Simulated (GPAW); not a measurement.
Records of electronic-structure calculations.

```cif
data_mncl2
_symmetry_space_group_name_H-M 'P 1'
_symmetry_Int_Tables_number 1
_cell_length_a 3.7133
_cell_length_b 3.7133
_cell_length_c 16.7759
_cell_angle_alpha 90.000
_cell_angle_beta 90.000
_cell_angle_gamma 120.000
_cell_volume 200.32
loop_
_atom_site_label
_atom_site_type_symbol
_atom_site_fract_x
_atom_site_fract_y
_atom_site_fract_z
_atom_site_occupancy
Cl1 Cl 0.66667 0.33333 0.41727 1
Mn2 Mn 0.00000 0.00000 0.50000 1
Cl3 Cl 0.33333 0.66667 0.58273 1
_calc_subject '1T-MnCl2 monolayer in an electric field'
_calc_method 'GPAW, PAW setups; slab in vacuum (and 2 further levels or steps)'
_calc_program 'GPAW 26.7.0'
_calc_settings_of_one_run 'mode pw, cutoff 400 eV, PBE, k mesh (9, 9), fermi-dirac smearing, smearing width 0.05 eV, nbands 160, dipole on, probe 4.8 Å, vac 7 Å, collinear spin, starting moments 0 4 0 μB'
_calc_cost '10 runs, 48 min in all on 1 thread of Arm Neoverse V1, shared host (the runs of this entry)'
_calc_notes 'One magnetic start was tried; another order may lie lower. The layer’s cell and atoms come from the relaxation; spin-orbit coupling and temperature are left out.'
_calc_work_function_both_faces_fermi_level_placed_in_the_gap_by_the_smearing '5.40 eV'
_calc_ionisation_energy_from_the_upper_face_highest_filled_level_on_the_mesh '6.31 eV'
_calc_electron_affinity_from_the_upper_face_lowest_empty_kohn_sham_level_on_the_mesh '4.50 eV'
_calc_dipole_along_the_normal '-1.8e-4 e Å'
_calc_induced_dipole_per_field '0.261 e Å per V/Å'
_calc_out_of_plane_polarisability_per_area_alpha_eps_0_a '3.96 Å'
```

[Logs are printed without paths, hosts, clocks, repeated set-up lines and the standing remarks that a program may print on its own settings, such as how far it seeks lower states.]

[Hosts, paths, dates, database ids (printed as entryN), source tags and the programs' standing remarks are cut or masked in the printed files.]
